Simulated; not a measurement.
**F_N in AlN (F-43m), charge 0**

How does the lattice of AlN (F-43m) respond to F_N at charge 0, and which states lie at the filling edge? The model is a cell of 54 host atoms with 1 N taken out and 1 F put in.

Program: an electronic-structure code. Level of theory: plane-wave PAW DFT, r2SCAN, HSE06 and PBE0; relaxation and single points of a defect supercell. Results are calculated unless marked as measured.

## 1. The starting structure

The cell holds 54 atoms: 27 Al, 26 N and 1 F. Its edges and angles: a = 9.269 Å, b = 9.269 Å, c = 9.269 Å, α = 60.0°, β = 60.0°, γ = 60.0°. It derives from AlN (space group F-43m). Nearest the centre at fractional (0.417, 0.417, 0.417): F28 at 0.00 Å, Al29 at 1.89 Å, Al45 at 1.89 Å, Al33 at 1.89 Å, Al27 at 1.89 Å, N30 at 3.09 Å, N24 at 3.09 Å, N12 at 3.09 Å.

Coordinates:

```xyz
54
Lattice="0.0000 6.5542 6.5542 6.5542 0.0000 6.5542 6.5542 6.5542 0.0000" Properties=species:S:1:pos:R:3 pbc="T T T"
Al    0.0000    0.0000    0.0000
N     1.0924    1.0924    1.0924
Al    2.1847    2.1847    0.0000
N     3.2771    3.2771    1.0924
Al    4.3695    4.3695    0.0000
N     5.4618    5.4618    1.0924
Al    2.1847    0.0000    2.1847
N     3.2771    1.0924    3.2771
Al    4.3695    2.1847    2.1847
N     5.4618    3.2771    3.2771
Al    6.5542    4.3695    2.1847
N     7.6466    5.4618    3.2771
Al    4.3695    0.0000    4.3695
N     5.4618    1.0924    5.4618
Al    6.5542    2.1847    4.3695
N     7.6466    3.2771    5.4618
Al    8.7389    4.3695    4.3695
N     9.8313    5.4618    5.4618
Al    0.0000    2.1847    2.1847
N     1.0924    3.2771    3.2771
Al    2.1847    4.3695    2.1847
N     3.2771    5.4618    3.2771
Al    4.3695    6.5542    2.1847
N     5.4618    7.6466    3.2771
Al    2.1847    2.1847    4.3695
N     3.2771    3.2771    5.4618
Al    4.3695    4.3695    4.3695
F     5.4618    5.4618    5.4618
Al    6.5542    6.5542    4.3695
N     7.6466    7.6466    5.4618
Al    4.3695    2.1847    6.5542
N     5.4618    3.2771    7.6466
Al    6.5542    4.3695    6.5542
N     7.6466    5.4618    7.6466
Al    8.7389    6.5542    6.5542
N     9.8313    7.6466    7.6466
Al    0.0000    4.3695    4.3695
N     1.0924    5.4618    5.4618
Al    2.1847    6.5542    4.3695
N     3.2771    7.6466    5.4618
Al    4.3695    8.7389    4.3695
N     5.4618    9.8313    5.4618
Al    2.1847    4.3695    6.5542
N     3.2771    5.4618    7.6466
Al    4.3695    6.5542    6.5542
N     5.4618    7.6466    7.6466
Al    6.5542    8.7389    6.5542
N     7.6466    9.8313    7.6466
Al    4.3695    4.3695    8.7389
N     5.4618    5.4618    9.8313
Al    6.5542    6.5542    8.7389
N     7.6466    7.6466    9.8313
Al    8.7389    8.7389    8.7389
N     9.8313    9.8313    9.8313
```

The host's dielectric constants go in as inputs: 4.64 for the electrons alone, 8.51 with the ions, computed on the host (DFPT, PBEsol, on the r2SCAN cell), and a cell off the functional's own equilibrium shifts the ionic part.

The cell's shortest repeat is 9.3 Å.

## 2. Geometry, r2SCAN

Each atom starts 0.05 Å or so off its site in a random direction: a symmetric start keeps its symmetry, and would miss off-centre moves and Jahn–Teller distortions. Forces are taken at one point at (¼, ¼, ¼).

The input, q0.relax/input.yaml:

```yaml
crystal:
  lattice:
    - [0.0, 2.18472995, 2.18472995]
    - [2.18472995, 0.0, 2.18472995]
    - [2.18472995, 2.18472995, 0.0]
  atoms:
    - { symbol: Al, position: [0.0, 0.0, 0.0] }
    - { symbol: "N", position: [0.25, 0.25, 0.25] }
  supercell: [3, 3, 3]
  defects: [{ substitution: { at: 27, symbol: F } }]
basis:
  ecutwfc: 500
  xc_grid: 2
hamiltonian:
  xc: r2scan
  pseudopotentials: { kind: paw, paw: { folder: soft_1 } }
kpoints:
  mp_grid: { grid: [1, 1, 1], shift: [0.25, 0.25, 0.25] }
scf:
  occupations: { method: fixed }
  max_iter: 80
output:
  forces: true
  charged_corrections:
    epsilon: 4.64
    static_epsilon: 8.51
    defect_position: [0.416667, 0.416667, 0.416667]
relax:
  f_tol: 0.02
  max_steps: 60
  random_displacement: { amplitude: 0.05, seed: 3289 }
checkpoint:
  write: "../q0.relax.run"
  compress: false
  write_wavefunctions: true
  write_every: 100000
```

Launch:

```console
> dft run input.yaml --threads 8 --pin off --max-ram 18841MiB --backend cpu --events-out ev --progress --plain --runs-dir out
```

Numbers of over 12 decimals in the logs are rounded to 6 here.

The log of the run:

```text
[... repeated set-up lines and file paths are left out, and long positions are rounded to six places ...]
Engine: dft, aarch64-unknown-linux-gnu
Pseudopotentials: kind: paw
Pseudopotential: Al, paw, valence charge 3, recommended cutoff 500 eV (meta_gga), soft_1/Al.paw
Pseudopotential: N, paw, valence charge 5, recommended cutoff 500 eV (meta_gga), soft_1/N.paw
Pseudopotential: F, paw, valence charge 7, recommended cutoff 500 eV (meta_gga), soft_1/F.paw
Functional definition: r2SCAN
  parameter k0 = 0.174
  parameter k1 = 0.065
  parameter a1 = 4.9479
  exchange = r2scan_x(k0 = k0, k1 = k1, a1 = a1)
  correlation = r2scan_c
Crystal: 54 atoms, lattice volume = 563.102 Å³
Basis set: ecut = 500 eV, 14331 PW (Γ), exchange–correlation on 144×144×144 points (8 copies of the dense FFT grid, shifted against one another)
Bands: 163, of which v1, the nominal top of the filled ones, is band 109 counted from 1 (108 counted from 0)
Symmetry: 1 space group operations
k-points: 1
Non-local potential: Al, projectors of the file, l = 0: 2, l = 1: 2, l = 2: 1
Non-local potential: N, projectors of the file, l = 0: 2, l = 1: 2, l = 2: 1
Non-local potential: F, projectors of the file, l = 0: 2, l = 1: 2, l = 2: 1
PAW form: soft (Blöchl's): semilocal exchange-correlation on the pseudo side does not see the compensation charge
PAW frozen core: Al, regenerated for the run's functional (the file was generated under x = pbe(κ = 0.804, μ = 0.219515), c = pbe(β = 0.066725))
PAW frozen core: N, regenerated for the run's functional (the file was generated under x = pbe(κ = 0.804, μ = 0.219515), c = pbe(β = 0.066725))
PAW frozen core: F, regenerated for the run's functional (the file was generated under x = pbe(κ = 0.804, μ = 0.219515), c = pbe(β = 0.066725))
PAW one-centre angular grid: Al, 302 points (default); XC on 160 Gauss nodes
PAW one-centre angular grid: N, 302 points (default); XC on 160 Gauss nodes
PAW one-centre angular grid: F, 302 points (default); XC on 160 Gauss nodes
Initial density: superposition of atomic densities (chi_scale 0.1, normalization cell, long waves kept (reshape's long-wave potential 0.46 eV rms))
Initial wavefunctions: pseudopotential atomic-orbital guess
Functional: x = r2scan, c = r2scan; τ floored in thin density (d = 2e-4 eV/Å³)
SCF iter   1: F=—  HF=-25527.785269 eV  |F-HF|=—  |Δ(HF+E_count)|=         —  Δρ=1.58e-1  dr2=1.94e2  dr2_τ=1.62e1  ethr=3.10e-3  ⟨swp⟩=5.0  Hψ=532  notcnv=0  defer=51
preconditioner: auto → Resta (q_TF=auto, 2.329 Å⁻¹)  ε∞=3.3  [insulator: Δε(μ)=0.751 eV  Ē_g=15.364 eV  n_scr=112 (ndim 8)  ℏωp=23.1 eV  f_vac=0.000  ε∞_Penn≈3.3]
SCF iter   2: F=—  HF=-25481.245712 eV  |F-HF|=—  |Δ(HF+E_count)|=    4.65e1  Δρ=6.20e-2  dr2=1.30e1  dr2_τ=4.08e0  ethr=3.10e-3  ⟨swp⟩=4.0  Hψ=498  notcnv=0  defer=50
SCF iter   3: F=—  HF=-25481.935982 eV  |F-HF|=—  |Δ(HF+E_count)|=   6.90e-1  Δρ=2.83e-2  dr2=3.23e0  dr2_τ=1.80e-1  ethr=3.10e-3  ⟨swp⟩=2.0  Hψ=288  notcnv=0  defer=49
SCF iter   4: F=—  HF=-25482.162958 eV  |F-HF|=—  |Δ(HF+E_count)|=   2.27e-1  Δρ=8.72e-3  dr2=2.99e-1  dr2_τ=3.77e-2  ethr=1.48e-3  ⟨swp⟩=3.0  Hψ=263  notcnv=0  defer=52
SCF iter   5: F=—  HF=-25482.163537 eV  |F-HF|=—  |Δ(HF+E_count)|=   5.79e-4  Δρ=1.50e-3  dr2=8.57e-3  dr2_τ=8.94e-4  ethr=1.37e-4  ⟨swp⟩=2.0  Hψ=229  notcnv=0  defer=52
SCF iter   6: F=—  HF=-25482.167943 eV  |F-HF|=—  |Δ(HF+E_count)|=   4.41e-3  Δρ=3.69e-4  dr2=7.89e-4  dr2_τ=6.73e-5  ethr=3.93e-6  ⟨swp⟩=2.0  Hψ=274  notcnv=0  defer=52
SCF iter   7: F=—  HF=-25482.168184 eV  |F-HF|=—  |Δ(HF+E_count)|=   2.42e-4  Δρ=1.31e-4  dr2=9.63e-5  dr2_τ=1.29e-5  ethr=3.62e-7  ⟨swp⟩=2.0  Hψ=224  notcnv=0  defer=52
SCF iter   8: F=-25482.168177 eV  HF=-25482.168179 eV  |F-HF|=2.74e-6  |Δ(HF+E_count)|=   4.70e-6  Δρ=3.85e-5  dr2=8.57e-6  dr2_τ=1.11e-6  ethr=4.59e-9  ⟨swp⟩=3.0  Hψ=502  notcnv=0
SCF 1 converged in 8 iterations: F = -25482.168177 eV  dr2 = 8.57e-6
  greatest PAW one-centre occupation: 0.956 electrons in one spin orbital (limit 2), on the F atom at site 27 (counted from 0), in its partial waves of l = 0
relax step   1: F+E_penalty+E_count = -25482.16817662 eV  Δ(F+E_penalty+E_count) = +0.000e0 eV  max|allowed force component| = 2.820e0 eV/Å  Δτ_max = 0.0000 Å  (8 SCF iters, dr2 threshold 1.00e-5 eV, accepted)
[... the SCF cycles and remarks between the steps are left out from here to the last step ...]
relax step   2: F+E_penalty+E_count = -25483.78306315 eV  Δ(F+E_penalty+E_count) = -1.615e0 eV  max|allowed force component| = 1.487e0 eV/Å  Δτ_max = 0.0898 Å  (6 SCF iters, dr2 threshold 1.00e-4 eV, accepted)
relax step   3: F+E_penalty+E_count = -25484.51531525 eV  Δ(F+E_penalty+E_count) = -7.323e-1 eV  max|allowed force component| = 1.034e0 eV/Å  Δτ_max = 0.2000 Å  (6 SCF iters, dr2 threshold 1.00e-4 eV, accepted)
relax step   4: F+E_penalty+E_count = -25484.93640129 eV  Δ(F+E_penalty+E_count) = -4.211e-1 eV  max|allowed force component| = 1.031e0 eV/Å  Δτ_max = 0.2000 Å  (6 SCF iters, dr2 threshold 1.00e-4 eV, accepted)
relax step   5: F+E_penalty+E_count = -25485.20305196 eV  Δ(F+E_penalty+E_count) = -2.667e-1 eV  max|allowed force component| = 3.898e-1 eV/Å  Δτ_max = 0.1981 Å  (6 SCF iters, dr2 threshold 1.00e-4 eV, accepted)
relax step   6: F+E_penalty+E_count = -25485.28139638 eV  Δ(F+E_penalty+E_count) = -7.834e-2 eV  max|allowed force component| = 7.798e-1 eV/Å  Δτ_max = 0.1527 Å  (6 SCF iters, dr2 threshold 2.17e-5 eV, accepted)
relax step   7: F+E_penalty+E_count = -25485.30428845 eV  Δ(F+E_penalty+E_count) = -2.289e-2 eV  max|allowed force component| = 2.945e-1 eV/Å  Δτ_max = 0.1007 Å  (5 SCF iters, dr2 threshold 8.69e-5 eV, accepted)
relax step   8: F+E_penalty+E_count = -25485.34187899 eV  Δ(F+E_penalty+E_count) = -3.759e-2 eV  max|allowed force component| = 2.667e-1 eV/Å  Δτ_max = 0.1660 Å  (6 SCF iters, dr2 threshold 1.24e-5 eV, accepted)
relax step   9: F+E_penalty+E_count = -25485.43124483 eV  Δ(F+E_penalty+E_count) = -8.937e-2 eV  max|allowed force component| = 4.750e-1 eV/Å  Δτ_max = 0.2000 Å  (6 SCF iters, dr2 threshold 1.01e-5 eV, accepted)
relax step  10: F+E_penalty+E_count = -25485.54840600 eV  Δ(F+E_penalty+E_count) = -1.172e-1 eV  max|allowed force component| = 5.159e-1 eV/Å  Δτ_max = 0.1953 Å  (6 SCF iters, dr2 threshold 1.00e-4 eV, accepted)
relax step  11: F+E_penalty+E_count = -25485.63592915 eV  Δ(F+E_penalty+E_count) = -8.752e-2 eV  max|allowed force component| = 1.168e-1 eV/Å  Δτ_max = 0.2000 Å  (6 SCF iters, dr2 threshold 1.00e-4 eV, accepted)
relax step  12: F+E_penalty+E_count = -25485.63637841 eV  Δ(F+E_penalty+E_count) = -4.493e-4 eV  max|allowed force component| = 1.269e-1 eV/Å  Δτ_max = 0.0211 Å  (5 SCF iters, dr2 threshold 8.52e-7 eV, accepted)
relax step  13: F+E_penalty+E_count = -25485.61282715 eV  Δ(F+E_penalty+E_count) = +2.355e-2 eV  max|allowed force component| = 3.638e-1 eV/Å  Δτ_max = 0.1192 Å  (7 SCF iters, dr2 threshold 1.01e-6 eV, rejected (line search))
relax step  14: F+E_penalty+E_count = -25485.63477325 eV  Δ(F+E_penalty+E_count) = +1.605e-3 eV  max|allowed force component| = 1.853e-1 eV/Å  Δτ_max = 0.0298 Å  (8 SCF iters, rejected (line search))
relax step  15: F+E_penalty+E_count = -25485.64165360 eV  Δ(F+E_penalty+E_count) = -5.275e-3 eV  max|allowed force component| = 2.819e-2 eV/Å  Δτ_max = 0.0143 Å  (6 SCF iters, accepted)
SCF iter   1: F=—  HF=-25485.638770 eV  |F-HF|=—  |Δ(HF+E_count)|=         —  Δρ=7.37e-4  dr2=3.16e-3  dr2_τ=1.72e-2  ethr=7.03e-6  ⟨swp⟩=5.0  Hψ=326  notcnv=0  defer=52
SCF iter   2: F=—  HF=-25485.642491 eV  |F-HF|=—  |Δ(HF+E_count)|=   3.72e-3  Δρ=3.31e-4  dr2=6.64e-4  dr2_τ=2.82e-5  ethr=1.45e-6  ⟨swp⟩=2.0  Hψ=282  notcnv=0  defer=52
SCF iter   3: F=—  HF=-25485.642374 eV  |F-HF|=—  |Δ(HF+E_count)|=   1.17e-4  Δρ=1.03e-4  dr2=4.70e-5  dr2_τ=4.53e-6  ethr=3.04e-7  ⟨swp⟩=2.0  Hψ=222  notcnv=0  defer=50
SCF iter   4: F=—  HF=-25485.642126 eV  |F-HF|=—  |Δ(HF+E_count)|=   2.48e-4  Δρ=2.95e-5  dr2=3.84e-6  dr2_τ=3.11e-7  ethr=2.15e-8  ⟨swp⟩=2.0  Hψ=222  notcnv=0  defer=50
SCF iter   5: F=—  HF=-25485.642127 eV  |F-HF|=—  |Δ(HF+E_count)|=   9.16e-7  Δρ=8.04e-6  dr2=2.40e-7  dr2_τ=2.19e-8  ethr=1.76e-9  ⟨swp⟩=2.0  Hψ=222  notcnv=0  defer=50
SCF iter   6: F=-25485.642127 eV  HF=-25485.642127 eV  |F-HF|=4.29e-10  |Δ(HF+E_count)|=   1.64e-7  Δρ=1.92e-6  dr2=1.50e-8  dr2_τ=2.37e-9  ethr=4.59e-11  ⟨swp⟩=4.0  Hψ=466  notcnv=0
SCF 16 converged in 6 iterations: F = -25485.642127 eV  dr2 = 1.50e-8
relax step  16: F+E_penalty+E_count = -25485.64212734 eV  Δ(F+E_penalty+E_count) = -4.737e-4 eV  max|allowed force component| = 1.520e-2 eV/Å  Δτ_max = 0.0172 Å  (6 SCF iters, accepted)
NSCF: frozen V_eff on 1 k-points
the band table was solved once a step of the walk had ended and its energy, with any forces and stress, was formed, with the checks that follow a solve (943 applications of the Hamiltonian). They found nothing against the state; [...]
iter 1 solved again at ethr=6.90e-12 eV; its pass at ethr=3.10e-3 eV (dr2=1.50e-8 eV) is discarded
SCF iter   1: F=—  HF=-25485.642127 eV  |F-HF|=—  |Δ(HF+E_count)|=         —  Δρ=1.91e-6  dr2=1.50e-8  dr2_τ=2.37e-9  ethr=6.90e-12  ⟨swp⟩=1.0  Hψ=455  notcnv=0
SCF iter   2: F=-25485.642127 eV  HF=-25485.642127 eV  |F-HF|=2.66e-9  |Δ(HF+E_count)|=   2.48e-9  Δρ=9.13e-7  dr2=3.22e-9  dr2_τ=3.80e-10  ethr=6.87e-12  ⟨swp⟩=3.0  Hψ=362  notcnv=0
SCF 17 converged in 2 iterations: F = -25485.642127 eV  dr2 = 3.22e-9
NSCF: frozen V_eff on 1 k-points
the band table was solved once a step of the walk had ended and its energy, with any forces and stress, was formed, with the checks that follow a solve (641 applications of the Hamiltonian). They found nothing against the state; [...]
SCF converged after 2 iterations
Free energy (F): -25485.642127 eV
Harris-Foulkes:  -25485.642127 eV  (|F-HF|=2.66e-9)
Internal energy: -25485.642127 eV  (E = F + TS)
E sigma→0 (E₀):  -25485.642127 eV
Fermi energy:    8.994188 eV
--- Per-component energies (eV) ---
  E_band       = 280.787730
  E_kinetic    = 4342.301552
  E_local      = -6237.233599  (includes V_loc(G=0)·N_el)
  E_nonlocal   = 1231.166662
  E_hartree    = 2352.705490
  E_xc         = -2617.399781
  E_vxc        = -3210.938395  (∫ρ·V_xc dr)
  E_paw        = -16414.643432  (= ΣΔE_a)
  E_vpaw       = -722.608580  (= ΣTr[D̂ρ^β])
  E_aug_tail   = 0.000191  (compensation charges beyond the density's cutoff)
  E_vtau       = 172.689045  (kinetic-family band-sum trace: ∫τ·v_τ [+ j·A + Jᵃ·Aᵃ] dr)
  E_ewald      = -8140.116216
  E_core_change = -2.422995  (= ΣΔE_core)
  E_smearing   = -0.000000  (= −TS)
  E_closure    = 0.000000  (closes the sum)
  Σ components = -25485.642127   (vs F -25485.642127, Δ=0.00e0)
--- Forces (eV/Å), atoms counted from 1 ---
  atom   1  Al    -0.00103412     0.00000442    -0.00197874
  atom   2  N     -0.00231044    -0.00199873    -0.00280534
  [... 9 atoms left out ...]
  atom  12  N      0.00012907    -0.00085135    -0.00101870
  [... 3 atoms left out ...]
  atom  16  N     -0.00071241     0.00102594    -0.00613870
  [... 10 atoms left out ...]
  atom  27  Al    -0.00728868     0.00408218     0.00238864
  atom  28  F      0.01275663    -0.01539953    -0.00099285
  atom  29  Al    -0.00290880    -0.00204927     0.00799913
  atom  30  N      0.00343651     0.00583305    -0.00018418
  [... 2 atoms left out ...]
  atom  33  Al    -0.00361017     0.00466872     0.00781052
  atom  34  N      0.00082385     0.00115280     0.00135904
  [... 10 atoms left out ...]
  atom  45  Al     0.00597657    -0.00948980    -0.00402968
  atom  46  N     -0.00199406     0.00266951     0.00202844
  [... 8 atoms left out ...]
  max |Σ_I F_I| component: 9.71e-3 eV/Å
--- Band table (eV) ---
  k-point 0: bands = ["-19.3795", "-8.8821", "-8.1657", "-7.8018", [... 155 left out ...] "18.1401", "18.4600", "18.4887", "18.6227"]
--- Relaxed structure (16 steps of the walk, 14 accepted, 0 SCFs on fresh bases) ---
  F+E_penalty+E_count = -25485.64212734 eV   max|allowed force component| = 1.520e-2 eV/Å
  atoms:
    - { symbol: Al, position: [0.002255, -0.002955, 0.002196] }
    - { symbol: N, position: [0.084158, 0.083525, 0.084137] }
    [... 9 atoms left out ...]
    - { symbol: N, position: [0.093460, 0.413861, 0.745630] }
    [... 3 atoms left out ...]
    - { symbol: N, position: [0.078281, 0.756740, 0.420235] }
    [... 10 atoms left out ...]
    - { symbol: Al, position: [0.319855, 0.324383, 0.319805] }
    - { symbol: F, position: [0.332191, 0.498405, 0.331303] }
    - { symbol: Al, position: [0.352486, 0.327325, 0.661790] }
    - { symbol: N, position: [0.420669, 0.416956, 0.752841] }
    [... 2 atoms left out ...]
    - { symbol: Al, position: [0.324019, 0.694064, 0.324010] }
    - { symbol: N, position: [0.418120, 0.750405, 0.418061] }
    [... 10 atoms left out ...]
    - { symbol: Al, position: [0.661903, 0.327271, 0.352511] }
    - { symbol: N, position: [0.752938, 0.416946, 0.420659] }
    [... 8 atoms left out ...]
```

Elapsed: 61 s, on 8 threads of Arm Neoverse V2, shared host; peak memory 1.2 GiB; 7.3 min of CPU time.

The steps of the relaxation:

```csv
step,energy less that of the first step (eV),largest force component (eV/Å)
1,0.0000,2.8199
2,-1.6149,1.4866
3,-2.3471,1.0337
4,-2.7682,1.0308
5,-3.0349,0.3898
6,-3.1132,0.7798
7,-3.1361,0.2945
8,-3.1737,0.2667
9,-3.2631,0.4750
10,-3.3802,0.5159
11,-3.4678,0.1168
12,-3.4682,0.1269
13,-3.4447,0.3638
14,-3.4666,0.1853
15,-3.4735,0.0282
16,-3.4739,0.0152
```

Relaxation steps 13, 14 were tried and not accepted.

The atoms that moved most (Å, from the sites as typed, ahead of the random displacement):

```csv
atom,dx,dy,dz,length
F28,-0.024,-1.112,-0.019,1.112
Al27,-0.148,-0.176,-0.148,0.273
Al33,0.118,-0.121,0.118,0.206
Al45,0.086,0.096,-0.072,0.147
Al29,-0.072,0.095,0.085,0.146
N26,-0.079,-0.027,-0.012,0.084
N10,-0.011,-0.026,-0.078,0.083
N44,0.048,0.039,-0.048,0.078
```

The largest force component ends at 0.0152 eV/Å, within the tolerance of 0.02 eV/Å. The energy fell by 3.47 eV, counted from the randomly displaced start.

Neighbours of F28 at the end:

```csv
atom,distance (Å)
Al27,1.731
Al33,1.745
N26,2.495
N10,2.499
N32,2.516
N16,2.520
Al31,2.640
Al15,2.644
```

[end of part 1 of 2]

[Logs are printed without paths, hosts, clocks, repeated set-up lines and the standing remarks that a program may print on its own settings, such as how far it seeks lower states.]

[Hosts, paths, dates, database ids (printed as entryN), source tags and the programs' standing remarks are cut or masked in the printed files.]

[A defect's name tells the site on which it was built; relaxed atoms can leave that site.]

[For some hosts the program warned that the k-mesh of the response run may be too coarse for force constants and the static dielectric constant; such warnings are not shown here.]
